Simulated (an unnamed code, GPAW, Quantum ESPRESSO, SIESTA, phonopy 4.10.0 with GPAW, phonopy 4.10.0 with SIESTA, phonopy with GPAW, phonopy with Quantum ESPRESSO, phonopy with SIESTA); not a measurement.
# NbTlSe3 (Pm-3m): zone-centre modes from displaced atoms, part 2 of 3

Is this structure of NbTlSe3 (Pm-3m) stable at the zone centre, and do the programs agree?

Quantum ESPRESSO 7.5; DFT LDA, scalar-relativistic, plane waves, JTH PAW pseudopotentials (first level; the others are named where they enter).

So far, highest optical zone-centre mode (no LO-TO term) (cm⁻¹): step 5 (force constants by phonopy, Quantum ESPRESSO LDA (own cell)) 244.

The structure was built from a prototype and need not be the compound's stable phase.

### 7. Displaced cells, GPAW LDA (own cell)

Level of this step: DFT LDA, scalar-relativistic, plane waves, GPAW PAW setups (GPAW).

forces.py

```python
import os
import numpy as np
from ase.io import read, write
from gpaw import GPAW, PW, FermiDirac
from glob import glob
from ase.parallel import parprint, world

def calculator(label):
    return GPAW(mode=PW(500), xc='LDA', kpts={'size': (8, 8, 8), 'gamma': True}, occupations=FermiDirac(0.1),
                convergence={'forces': 1e-4, 'density': 1e-7}, maxiter=200, txt=label + '.txt')

forces = []
for name in sorted(glob('POSCAR-*')):
    atoms = read(name, format='vasp')
    atoms.calc = calculator(name.replace('POSCAR', 'disp'))
    forces.append(atoms.get_forces())
    parprint(name, 'energy', round(atoms.get_potential_energy(), 6), 'eV  largest force', round(float(abs(forces[-1]).max()), 5), 'eV/A', flush=True)
if world.rank == 0:
    np.save('forces.npy', np.array(forces))
```

POSCAR

```
Tl Nb Se
 1.0000000000000000
     4.9880330999999991    0.0000000000000000    0.0000000000000000
     0.0000000000000000    4.9880330999999991    0.0000000000000000
     0.0000000000000000    0.0000000000000000    4.9880330999999991
 Tl  Nb  Se 
   1   1   3
Direct
  0.0000000000000000  0.0000000000000000  0.0000000000000000
  0.5000000000000000  0.5000000000000000  0.5000000000000000
  0.5000000000000000  0.5000000000000000  0.0000000000000000
  0.5000000000000000  0.0000000000000000  0.5000000000000000
  0.0000000000000000  0.5000000000000000  0.5000000000000000
```

displace.py

```python
import phonopy
from phonopy.interface.calculator import read_crystal_structure, write_supercells_with_displacements

cell, info = read_crystal_structure('POSCAR', interface_mode='vasp')
ph = phonopy.Phonopy(cell, supercell_matrix=[1, 1, 1], primitive_matrix='P')
ph.generate_displacements(distance=0.03)
write_supercells_with_displacements('vasp', ph.supercell, ph.supercells_with_displacements)
ph.save('phonopy_disp.yaml')
print(len(ph.supercells_with_displacements), 'displaced supercells of', len(ph.supercell), 'atoms')
```

Started as:

```sh
> python displace.py
> mpirun -n 4 gpaw python forces.py
```

Log:

```text
POSCAR-001 energy -29.225333 eV  largest force 0.00371 eV/A
POSCAR-002 energy -29.223115 eV  largest force 0.20879 eV/A
POSCAR-003 energy -29.22231 eV  largest force 0.25831 eV/A
```

Worked out from the results:

| Quantity | Value |
| --- | --- |
| net force left over, by displaced cell | 2.00e-5, 1.00e-5, 1.00e-5 eV/Å |

The largest force components lie between 0.0037 and 0.26 eV/Å; forces this small want a tight SCF.

### 8. Force constants by phonopy, GPAW LDA (own cell)

phonons.py

```python
import numpy as np
import phonopy

ph = phonopy.load('phonopy_disp.yaml', produce_fc=False, is_nac=False)
f = np.load('forces.npy')
ph.forces = f - f.mean(axis=1, keepdims=True)
ph.produce_force_constants()
ph.symmetrize_force_constants()
ph.run_qpoints([[0, 0, 0]])
print('THz', np.round(ph.qpoints.frequencies[0], 3))
ph.set_irreps([0, 0, 0], degeneracy_tolerance=0.05)
ph.show_irreps()
```

Started as:

```sh
> python phonons.py
```

Log:

```text
THz [-0.114 -0.114 -0.114 -0.     0.     0.     1.777  1.777  1.777  2.03
  2.03   2.03   7.208  7.208  7.208]

-------------------------------
  Irreducible representations
-------------------------------
q-point: [0. 0. 0.]
Point group: m-3m
Point group at q-point: m-3m

Original rotation matrices:

     1         2         3         4         5         6
 --------  --------  --------  --------  --------  --------
  1  0  0  -1  0  0   0 -1  0   0  1  0  -1  0  0   1  0  0
  0  1  0   0 -1  0   1  0  0  -1  0  0   0 -1  0   0  1  0
  0  0  1   0  0 -1   0  0  1   0  0 -1   0  0  1   0  0 -1

     7         8         9        10        11        12
 --------  --------  --------  --------  --------  --------
  0  1  0   0 -1  0   1  0  0  -1  0  0   0 -1  0   0  1  0
 -1  0  0   1  0  0   0 -1  0   0  1  0  -1  0  0   1  0  0
  0  0  1   0  0 -1   0  0 -1   0  0  1   0  0 -1   0  0  1

    13        14        15        16        17        18
 --------  --------  --------  --------  --------  --------
 -1  0  0   1  0  0   0  1  0   0 -1  0   0  0  1   0  0 -1
  0  1  0   0 -1  0   1  0  0  -1  0  0   1  0  0  -1  0  0
  0  0 -1   0  0  1   0  0 -1   0  0  1   0  1  0   0 -1  0

    19        20        21        22        23        24
 --------  --------  --------  --------  --------  --------
  0  0  1   0  0 -1   0  0  1   0  0 -1   0  0  1   0  0 -1
  0 -1  0   0  1  0  -1  0  0   1  0  0   0  1  0   0 -1  0
  1  0  0  -1  0  0   0 -1  0   0  1  0  -1  0  0   1  0  0

    25        26        27        28        29        30
 --------  --------  --------  --------  --------  --------
  0  0 -1   0  0  1   0  0 -1   0  0  1   0  0 -1   0  0  1
  1  0  0  -1  0  0   0 -1  0   0  1  0  -1  0  0   1  0  0
  0 -1  0   0  1  0  -1  0  0   1  0  0   0  1  0   0 -1  0

    31        32        33        34        35        36
 --------  --------  --------  --------  --------  --------
  0  0 -1   0  0  1   0  1  0   0 -1  0   1  0  0  -1  0  0
[...]
37        38        39        40        41        42
 --------  --------  --------  --------  --------  --------
[...]
43        44        45        46        47        48
 --------  --------  --------  --------  --------  --------
[...]
Transformation matrix:

 1.000  0.000  0.000
 0.000  1.000  0.000
 0.000  0.000  1.000

Rotation matrices after transformation matrix:

     E         i        C4        S4       C4^2       sgh
 --------  --------  --------  --------  --------  --------
[...]
C4        S4       C4^2       sgh       C2        sgd
 --------  --------  --------  --------  --------  --------
[...]
C4^2       sgh       C2        sgd       C3        S6
 --------  --------  --------  --------  --------  --------
[...]
C2        sgd       C3        S6        C4        S4
 --------  --------  --------  --------  --------  --------
[...]
C3        S6        C2        sgd       C3        S6
 --------  --------  --------  --------  --------  --------
[...]
C4        S4        C3        S6        C4        S4
 --------  --------  --------  --------  --------  --------
[...]
0  1  0   0 -1  0   0  0  1   0  0 -1   0  0  1   0  0 -1
  1  0  0  -1  0  0   1  0  0  -1  0  0   0 -1  0   0  1  0

    C3        S6        C2        sgd       C3        S6
 --------  --------  --------  --------  --------  --------
  0 -1  0   0  1  0  -1  0  0   1  0  0   0 -1  0   0  1  0
  0  0  1   0  0 -1   0  0  1   0  0 -1   0  0 -1   0  0  1
 -1  0  0   1  0  0   0  1  0   0 -1  0   1  0  0  -1  0  0

    C2        sgd       C3        S6        C4        S4
 --------  --------  --------  --------  --------  --------
 -1  0  0   1  0  0   0  1  0   0 -1  0   1  0  0  -1  0  0
  0  0 -1   0  0  1   0  0 -1   0  0  1   0  0 -1   0  0  1
  0 -1  0   0  1  0  -1  0  0   1  0  0   0  1  0   0 -1  0

Character table:

  1 (  -0.114): T1u
    ( 3,   0.0) ( 3, 180.0) ( 1,   0.0) ( 1, 180.0) ( 1, 180.0) ( 1,   0.0)
    ( 1,   0.0) ( 1, 180.0) ( 1, 180.0) ( 1,   0.0) ( 1, 180.0) ( 1,   0.0)
    ( 1, 180.0) ( 1,   0.0) ( 1, 180.0) ( 1,   0.0) ( 0,   0.0) ( 0,   0.0)
    ( 1, 180.0) ( 1,   0.0) ( 0,   0.0) ( 0,   0.0) ( 1,   0.0) ( 1, 180.0)
    ( 0,   0.0) ( 0,   0.0) ( 1, 180.0) ( 1,   0.0) ( 0,   0.0) ( 0,   0.0)
    ( 1,   0.0) ( 1, 180.0) ( 0,   0.0) ( 0,   0.0) ( 1,   0.0) ( 1, 180.0)
    ( 0,   0.0) ( 0,   0.0) ( 1, 180.0) ( 1,   0.0) ( 0,   0.0) ( 0,   0.0)
    ( 1, 180.0) ( 1,   0.0) ( 0,   0.0) ( 0,   0.0) ( 1,   0.0) ( 1, 180.0)

  4 (  -0.000): T1u
    ( 3,   0.0) ( 3, 180.0) ( 1,   0.0) ( 1, 180.0) ( 1, 180.0) ( 1,   0.0)
    ( 1,   0.0) ( 1, 180.0) ( 1, 180.0) ( 1,   0.0) ( 1, 180.0) ( 1,   0.0)
    ( 1, 180.0) ( 1,   0.0) ( 1, 180.0) ( 1,   0.0) ( 0,   0.0) ( 0,   0.0)
    ( 1, 180.0) ( 1,   0.0) ( 0,   0.0) ( 0,   0.0) ( 1,   0.0) ( 1, 180.0)
    ( 0,   0.0) ( 0,   0.0) ( 1, 180.0) ( 1,   0.0) ( 0,   0.0) ( 0,   0.0)
    ( 1,   0.0) ( 1, 180.0) ( 0,   0.0) ( 0,   0.0) ( 1,   0.0) ( 1, 180.0)
    ( 0,   0.0) ( 0,   0.0) ( 1, 180.0) ( 1,   0.0) ( 0,   0.0) ( 0,   0.0)
    ( 1, 180.0) ( 1,   0.0) ( 0,   0.0) ( 0,   0.0) ( 1,   0.0) ( 1, 180.0)

  7 (   1.777): T2u
[...]
10 (   2.030): T1u
[...]
13 (   7.208): T1u
    ( 3,   0.0) ( 3, 180.0) ( 1,   0.0) ( 1, 180.0) ( 1, 180.0) ( 1,   0.0)
    ( 1,   0.0) ( 1, 180.0) ( 1, 180.0) ( 1,   0.0) ( 1, 180.0) ( 1,   0.0)
    ( 1, 180.0) ( 1,   0.0) ( 1, 180.0) ( 1,   0.0) ( 0,   0.0) ( 0,   0.0)
    ( 1, 180.0) ( 1,   0.0) ( 0,   0.0) ( 0,   0.0) ( 1,   0.0) ( 1, 180.0)
    ( 0,   0.0) ( 0,   0.0) ( 1, 180.0) ( 1,   0.0) ( 0,   0.0) ( 0,   0.0)
    ( 1,   0.0) ( 1, 180.0) ( 0,   0.0) ( 0,   0.0) ( 1,   0.0) ( 1, 180.0)
    ( 0,   0.0) ( 0,   0.0) ( 1, 180.0) ( 1,   0.0) ( 0,   0.0) ( 0,   0.0)
    ( 1, 180.0) ( 1,   0.0) ( 0,   0.0) ( 0,   0.0) ( 1,   0.0) ( 1, 180.0)
```

Worked out from the results:

```
highest optical zone-centre mode (no LO-TO term) : 240.4 cm⁻¹
lowest optical zone-centre mode                  : -3.8 cm⁻¹
```

No LO-TO term; unit eigenvectors of the mass-weighted matrix. The modes at Γ (shares of kinetic energy by element, %):

| mode | frequency (cm⁻¹) | symmetry | Tl % | Nb % | Se % |
| --- | --- | --- | --- | --- | --- |
| 1 | -3.8 | T1u | 62 | 9 | 30 |
| 2 | -3.8 | T1u | 62 | 9 | 30 |
| 3 | -3.8 | T1u | 62 | 9 | 30 |
| 4 | 0.0 | T1u | 38 | 17 | 44 |
| 5 | 0.0 | T1u | 38 | 17 | 44 |
| 6 | 0.0 | T1u | 38 | 17 | 44 |
| 7 | 59.3 | T2u | 0 | 0 | 100 |
| 8 | 59.3 | T2u | 0 | 0 | 100 |
| 9 | 59.3 | T2u | 0 | 0 | 100 |
| 10 | 67.7 | T1u | 0 | 53 | 47 |
| 11 | 67.7 | T1u | 0 | 53 | 47 |
| 12 | 67.7 | T1u | 0 | 53 | 47 |
| 13 | 240.4 | T1u | 0 | 22 | 78 |
| 14 | 240.4 | T1u | 0 | 21 | 79 |
| 15 | 240.4 | T1u | 0 | 21 | 79 |

The highest optical mode goes from 244 cm⁻¹ in the first level to 240 cm⁻¹, in a cell 0.3 % smaller.

### 9. Side by side: Quantum ESPRESSO LDA JTH PAW 40 (own cell) and GPAW LDA 500 (own cell)

Both runs label their modes, so like is set beside like.

Worked out from the results:

| Property | Result |
| --- | --- |
| root-mean-square difference | 5.92 cm⁻¹ |
| largest difference | 11.07 cm⁻¹ |

Optical modes, paired by symmetry label. Frequencies side by side, by row:

| q (reciprocal lattice) | mode | Quantum ESPRESSO LDA JTH PAW 40 (own cell) (cm⁻¹) | GPAW LDA 500 (own cell) (cm⁻¹) |
| --- | --- | --- | --- |
| 0 0 0 | 4 | 7.27 | -3.8 |
| 0 0 0 | 5 | 7.27 | -3.8 |
| 0 0 0 | 6 | 7.27 | -3.8 |
| 0 0 0 | 7 | 58.71 | 59.28 |
| 0 0 0 | 8 | 58.71 | 59.28 |
| 0 0 0 | 9 | 58.71 | 59.28 |
| 0 0 0 | 10 | 68.4 | 67.72 |
| 0 0 0 | 11 | 68.4 | 67.72 |
| 0 0 0 | 12 | 68.4 | 67.72 |
| 0 0 0 | 13 | 244.5 | 240.4 |
| 0 0 0 | 14 | 244.5 | 240.4 |
| 0 0 0 | 15 | 244.5 | 240.4 |

The largest difference on the solved modes is 11.1 cm⁻¹, 4.5 % of the first level's highest frequency, on a mode that goes from 7 to 4i cm⁻¹.

### 10. The level's own cell, SIESTA LDA SZP

A level has its own equilibrium cell, which is sought here; levels that aren't relaxed below take the first one's cell. Strictly confined atomic orbitals (SZP) keep the basis small; forces then carry an error of the basis and a ripple from the real-space grid.

This step: DFT LDA, numerical atomic orbitals (SZP), PseudoDojo norm-conserving pseudopotentials converted to PSML (SIESTA 5.4.2).

relax.py

```python
import os
import numpy as np
from ase.io import read, write
from ase.units import Rydberg
from ase.calculators.siesta import Siesta
from ase.calculators.siesta.parameters import Species
from ase.constraints import FixSymmetry
from ase.optimize import BFGS
from ase.filters import FrechetCellFilter

def calculator(label):
    return Siesta(label='siesta', directory=label, command='mpirun -n 4 siesta < PREFIX.fdf > PREFIX.out', xc='PW92', basis_set='SZP',
                  energy_shift=0.01 * Rydberg, mesh_cutoff=800 * Rydberg, spin='non-polarized', pseudo_path=os.path.abspath('pseudo'), symlink_pseudos=True,
                  species=[Species(symbol=e, basis_set='SZP', pseudopotential=e + '.psml') for e in ['Tl', 'Nb', 'Se']],
                  fdf_arguments={'kgrid.MonkhorstPack': ['8 0 0 0.0', '0 8 0 0.0', '0 0 8 0.0'], 'SCF.DM.Tolerance': 1e-6, 'MaxSCFIterations': 200, 'SCF.MustConverge': True,
                                 'ElectronicTemperature': '0.1 eV', 'SCF.Mixer.Weight': 0.2, 'SCF.Mixer.History': 8, 'Diag.ParallelOverK': True,
                                 'Grid.CellSampling': ['0.5 0.5 0.0', '0.5 0.0 0.5', '0.0 0.5 0.5']})

atoms = read('POSCAR')
atoms.set_constraint(FixSymmetry(atoms, symprec=1e-3))
atoms.calc = calculator('relax')
opt = BFGS(FrechetCellFilter(atoms), trajectory='relax.traj')
if not opt.run(fmax=0.002, steps=80):
    raise RuntimeError('relaxation not converged')
print('cell', atoms.cell.cellpar().round(4), 'volume per atom', round(atoms.get_volume() / len(atoms), 4))
```

POSCAR

```
Tl Nb Se
 1.0000000000000000
     4.9925242000000010    0.0000000000000000    0.0000000000000000
     0.0000000000000000    4.9925242000000010    0.0000000000000000
     0.0000000000000000    0.0000000000000000    4.9925242000000010
 Tl  Nb  Se 
   1   1   3
Direct
  0.0000000000000000  0.0000000000000000  0.0000000000000000
  0.5000000000000000  0.5000000000000000  0.5000000000000000
  0.5000000000000000  0.5000000000000000  0.0000000000000000
  0.5000000000000000  0.0000000000000000  0.5000000000000000
  0.0000000000000000  0.5000000000000000  0.5000000000000000
```

Started as:

```sh
> python relax.py
```

Log:

```text
[clock times left out]
Step          Energy          fmax
BFGS:    0   -13235.183688        0.248454
BFGS:    1   -13235.186178        0.221048
BFGS:    2   -13235.195693        0.003546
BFGS:    3   -13235.195691        0.000308
cell [ 5.0252  5.0252  5.0252 90.     90.     90.    ] volume per atom 25.3803
```

Step by step:

| step | energy less that of the first step (eV) | volume (Å³) |
| --- | --- | --- |
| 1 | 0.0000 | 124.44 |
| 2 | -0.0025 | 124.71 |
| 3 | -0.0120 | 126.87 |
| 4 | -0.0120 | 126.90 |

| conventional cell, symmetrised | before | after | change |
| --- | --- | --- | --- |
| a (Å) | 4.993 | 5.025 | +0.7 % |
| b (Å) | 4.993 | 5.025 | +0.7 % |
| c (Å) | 4.993 | 5.025 | +0.7 % |
| volume (Å³/atom) | 24.89 | 25.38 | +2.0 % |

The relaxed structure:

```cif
data_structure
_symmetry_space_group_name_H-M 'P 1'
_symmetry_Int_Tables_number 1
_cell_length_a 5.0252
_cell_length_b 5.0252
_cell_length_c 5.0252
_cell_angle_alpha 90.000
_cell_angle_beta 90.000
_cell_angle_gamma 90.000
_cell_volume 126.90
loop_
_atom_site_label
_atom_site_type_symbol
_atom_site_fract_x
_atom_site_fract_y
_atom_site_fract_z
_atom_site_occupancy
Tl1 Tl 0.00000 0.00000 0.00000 1
Nb2 Nb 0.50000 0.50000 0.50000 1
Se3 Se 0.50000 0.50000 0.00000 1
Se4 Se 0.50000 0.00000 0.50000 1
Se5 Se 0.00000 0.50000 0.50000 1
```

Numbers from this step:

```yaml
volume_per_atom: 25.38 Å³
```

Its volume is 2.0 % above that of the first level.

### 11. Displaced cells, SIESTA LDA SZP (own cell)

forces.py

```python
import os
import numpy as np
from ase.io import read, write
from ase.units import Rydberg
from ase.calculators.siesta import Siesta
from ase.calculators.siesta.parameters import Species
from glob import glob

def calculator(label):
    return Siesta(label='siesta', directory=label, command='mpirun -n 4 siesta < PREFIX.fdf > PREFIX.out', xc='PW92', basis_set='SZP',
                  energy_shift=0.01 * Rydberg, mesh_cutoff=800 * Rydberg, spin='non-polarized', pseudo_path=os.path.abspath('pseudo'), symlink_pseudos=True,
                  species=[Species(symbol=e, basis_set='SZP', pseudopotential=e + '.psml') for e in ['Tl', 'Nb', 'Se']],
                  fdf_arguments={'kgrid.MonkhorstPack': ['8 0 0 0.0', '0 8 0 0.0', '0 0 8 0.0'], 'SCF.DM.Tolerance': 1e-6, 'MaxSCFIterations': 200, 'SCF.MustConverge': True,
                                 'ElectronicTemperature': '0.1 eV', 'SCF.Mixer.Weight': 0.2, 'SCF.Mixer.History': 8, 'Diag.ParallelOverK': True,
                                 'Grid.CellSampling': ['0.5 0.5 0.0', '0.5 0.0 0.5', '0.0 0.5 0.5']})

forces = []
for name in sorted(glob('POSCAR-*')):
    atoms = read(name, format='vasp')
    atoms.calc = calculator(name.replace('POSCAR', 'disp'))
    forces.append(atoms.get_forces())
    print(name, 'energy', round(atoms.get_potential_energy(), 6), 'eV  largest force', round(float(abs(forces[-1]).max()), 5), 'eV/A', flush=True)
np.save('forces.npy', np.array(forces))
```

POSCAR

```
Tl Nb Se
 1.0000000000000000
     5.0252259999999982    0.0000000000000000    0.0000000000000000
     0.0000000000000000    5.0252259999999982    0.0000000000000000
     0.0000000000000000    0.0000000000000000    5.0252259999999982
 Tl  Nb  Se 
   1   1   3
Direct
  0.0000000000000000  0.0000000000000000  0.0000000000000000
  0.5000000000000000  0.5000000000000000  0.5000000000000000
  0.5000000000000000  0.5000000000000000  0.0000000000000000
  0.5000000000000000  0.0000000000000000  0.5000000000000000
  0.0000000000000000  0.5000000000000000  0.5000000000000000
```

displace.py is that of step 7.

Started as:

```sh
> python displace.py
> python forces.py
```

Log:

```text
POSCAR-001 energy -13235.096537 eV  largest force 0.00752 eV/A
POSCAR-002 energy -13235.092971 eV  largest force 0.3194 eV/A
POSCAR-003 energy -13235.092808 eV  largest force 0.3384 eV/A
```

Hardware: 4 MPI ranks.

Numbers from this step:

| Property | Result |
| --- | --- |
| net force left over, by displaced cell | 1.00e-5, 3.30e-4, 2.00e-4 eV/Å |

The largest force components lie between 0.0075 and 0.34 eV/Å.

### 12. Force constants by phonopy, SIESTA LDA SZP (own cell)

phonons.py is that of step 8.

Started as:

```sh
> python phonons.py
```

Log:

```text
THz [-0.     0.     0.     0.6    0.6    0.6    1.697  1.697  1.697  2.01
  2.01   2.01   8.447  8.447  8.447]

-------------------------------
  Irreducible representations
-------------------------------
q-point: [0. 0. 0.]
Point group: m-3m
Point group at q-point: m-3m

Original rotation matrices:

     1         2         3         4         5         6
 --------  --------  --------  --------  --------  --------
  1  0  0  -1  0  0   0 -1  0   0  1  0  -1  0  0   1  0  0
  0  1  0   0 -1  0   1  0  0  -1  0  0   0 -1  0   0  1  0
  0  0  1   0  0 -1   0  0  1   0  0 -1   0  0  1   0  0 -1

     7         8         9        10        11        12
 --------  --------  --------  --------  --------  --------
[...]
13        14        15        16        17        18
 --------  --------  --------  --------  --------  --------
[...]
37        38        39        40        41        42
[...]
43        44        45        46        47        48
[...]
Transformation matrix:

 1.000  0.000  0.000
 0.000  1.000  0.000
[...]
C2        sgd       C3        S6        C4        S4
[...]
C3        S6        C2        sgd       C3        S6
[...]
C4        S4        C3        S6        C4        S4
[...]
C3        S6        C2        sgd       C3        S6
 --------  --------  --------  --------  --------  --------
[...]
C2        sgd       C3        S6        C4        S4
 --------  --------  --------  --------  --------  --------
[...]
0  0 -1   0  0  1   0  0 -1   0  0  1   0  0 -1   0  0  1
  0 -1  0   0  1  0  -1  0  0   1  0  0   0  1  0   0 -1  0

Character table:

  1 (  -0.000): T1u
    ( 3,   0.0) ( 3, 180.0) ( 1,   0.0) ( 1, 180.0) ( 1, 180.0) ( 1,   0.0)
    ( 1,   0.0) ( 1, 180.0) ( 1, 180.0) ( 1,   0.0) ( 1, 180.0) ( 1,   0.0)
    ( 1, 180.0) ( 1,   0.0) ( 1, 180.0) ( 1,   0.0) ( 0,   0.0) ( 0,   0.0)
[...]
4 (   0.600): T1u
[...]
7 (   1.697): T2u
[...]
10 (   2.010): T1u
[...]
13 (   8.447): T1u
[...]
( 0,   0.0) ( 0,   0.0) ( 1, 180.0) ( 1,   0.0) ( 0,   0.0) ( 0,   0.0)
    ( 1, 180.0) ( 1,   0.0) ( 0,   0.0) ( 0,   0.0) ( 1,   0.0) ( 1, 180.0)
```

Worked out from the results:

```
highest optical zone-centre mode (no LO-TO term) : 281.8 cm⁻¹
lowest optical zone-centre mode                  : 20.01 cm⁻¹
```

No LO-TO term; unit eigenvectors of the mass-weighted matrix. Modes at Γ, with each element's share of the kinetic energy:

| mode | frequency (cm⁻¹) | symmetry | Tl % | Nb % | Se % |
| --- | --- | --- | --- | --- | --- |
| 1 | 0.0 | T1u | 38 | 17 | 44 |
| 2 | 0.0 | T1u | 38 | 17 | 44 |
| 3 | 0.0 | T1u | 38 | 17 | 44 |
| 4 | 20.0 | T1u | 61 | 6 | 33 |
| 5 | 20.0 | T1u | 61 | 6 | 33 |
| 6 | 20.0 | T1u | 61 | 6 | 33 |
| 7 | 56.6 | T2u | 0 | 0 | 100 |
| 8 | 56.6 | T2u | 0 | 0 | 100 |
| 9 | 56.6 | T2u | 0 | 0 | 100 |
| 10 | 67.1 | T1u | 1 | 48 | 51 |
| 11 | 67.1 | T1u | 1 | 48 | 51 |
| 12 | 67.1 | T1u | 1 | 48 | 51 |
| 13 | 281.8 | T1u | 0 | 28 | 72 |
| 14 | 281.8 | T1u | 0 | 28 | 72 |
| 15 | 281.8 | T1u | 0 | 28 | 72 |

Displacements in mode 5 (20.0 cm⁻¹), the largest set to 1:
```
Tl1  0.00 -0.41  1.00
Nb2  0.00  0.19 -0.48
Se3  0.00  0.30 -0.57
Se4  0.00  0.23 -0.73
Se5  0.00  0.30 -0.73
```

Displacements in mode 13 (281.8 cm⁻¹), the largest set to 1:
```
Tl1  0.00  0.00  0.00
Nb2  0.00  0.20 -0.59
Se3  0.00  0.05  1.00
Se4  0.00 -0.33 -0.16
Se5  0.00  0.05 -0.16
```

The highest optical mode goes from 244 cm⁻¹ in the first level to 282 cm⁻¹, in a cell 2.0 % larger, far more than the cell should explain.

### 13. The two compared: Quantum ESPRESSO LDA JTH PAW 40 (own cell) and SIESTA LDA SZP (own cell)

The SIESTA run has an energy shift of 0.01 Ry.

Worked out from the results:

* root-mean-square difference: 19.72 cm⁻¹
* largest difference: 37.25 cm⁻¹

Optical modes, paired by symmetry label. Frequencies side by side, by row:

| q (reciprocal lattice) | mode | Quantum ESPRESSO LDA JTH PAW 40 (own cell) (cm⁻¹) | SIESTA LDA SZP (own cell) (cm⁻¹) |
| --- | --- | --- | --- |
| 0 0 0 | 4 | 7.27 | 20.01 |
| 0 0 0 | 5 | 7.27 | 20.01 |
| 0 0 0 | 6 | 7.27 | 20.01 |
| 0 0 0 | 7 | 58.71 | 56.6 |
| 0 0 0 | 8 | 58.71 | 56.6 |
| 0 0 0 | 9 | 58.71 | 56.6 |
| 0 0 0 | 10 | 68.4 | 67.06 |
| 0 0 0 | 11 | 68.4 | 67.06 |
| 0 0 0 | 12 | 68.4 | 67.06 |
| 0 0 0 | 13 | 244.5 | 281.8 |
| 0 0 0 | 14 | 244.5 | 281.8 |
| 0 0 0 | 15 | 244.5 | 281.8 |

The largest difference on the solved modes is 37.2 cm⁻¹, 15 % of the first level's highest frequency, on a mode that goes from 244 to 282 cm⁻¹. With one functional a miss of this size is no scatter between programs: it points to the atomic-orbital basis or the pseudopotentials of the second run.

(Part 2 of 3 ends here.)

[Host names and launcher messages were left out of these logs when they were recorded.]

[Logs are printed without paths, hosts, clocks, repeated set-up lines and the standing remarks that a program may print on its own settings, such as how far it seeks lower states.]

[Hosts, paths, dates, database ids (printed as entryN), source tags and the programs' standing remarks are cut or masked in the printed files.]
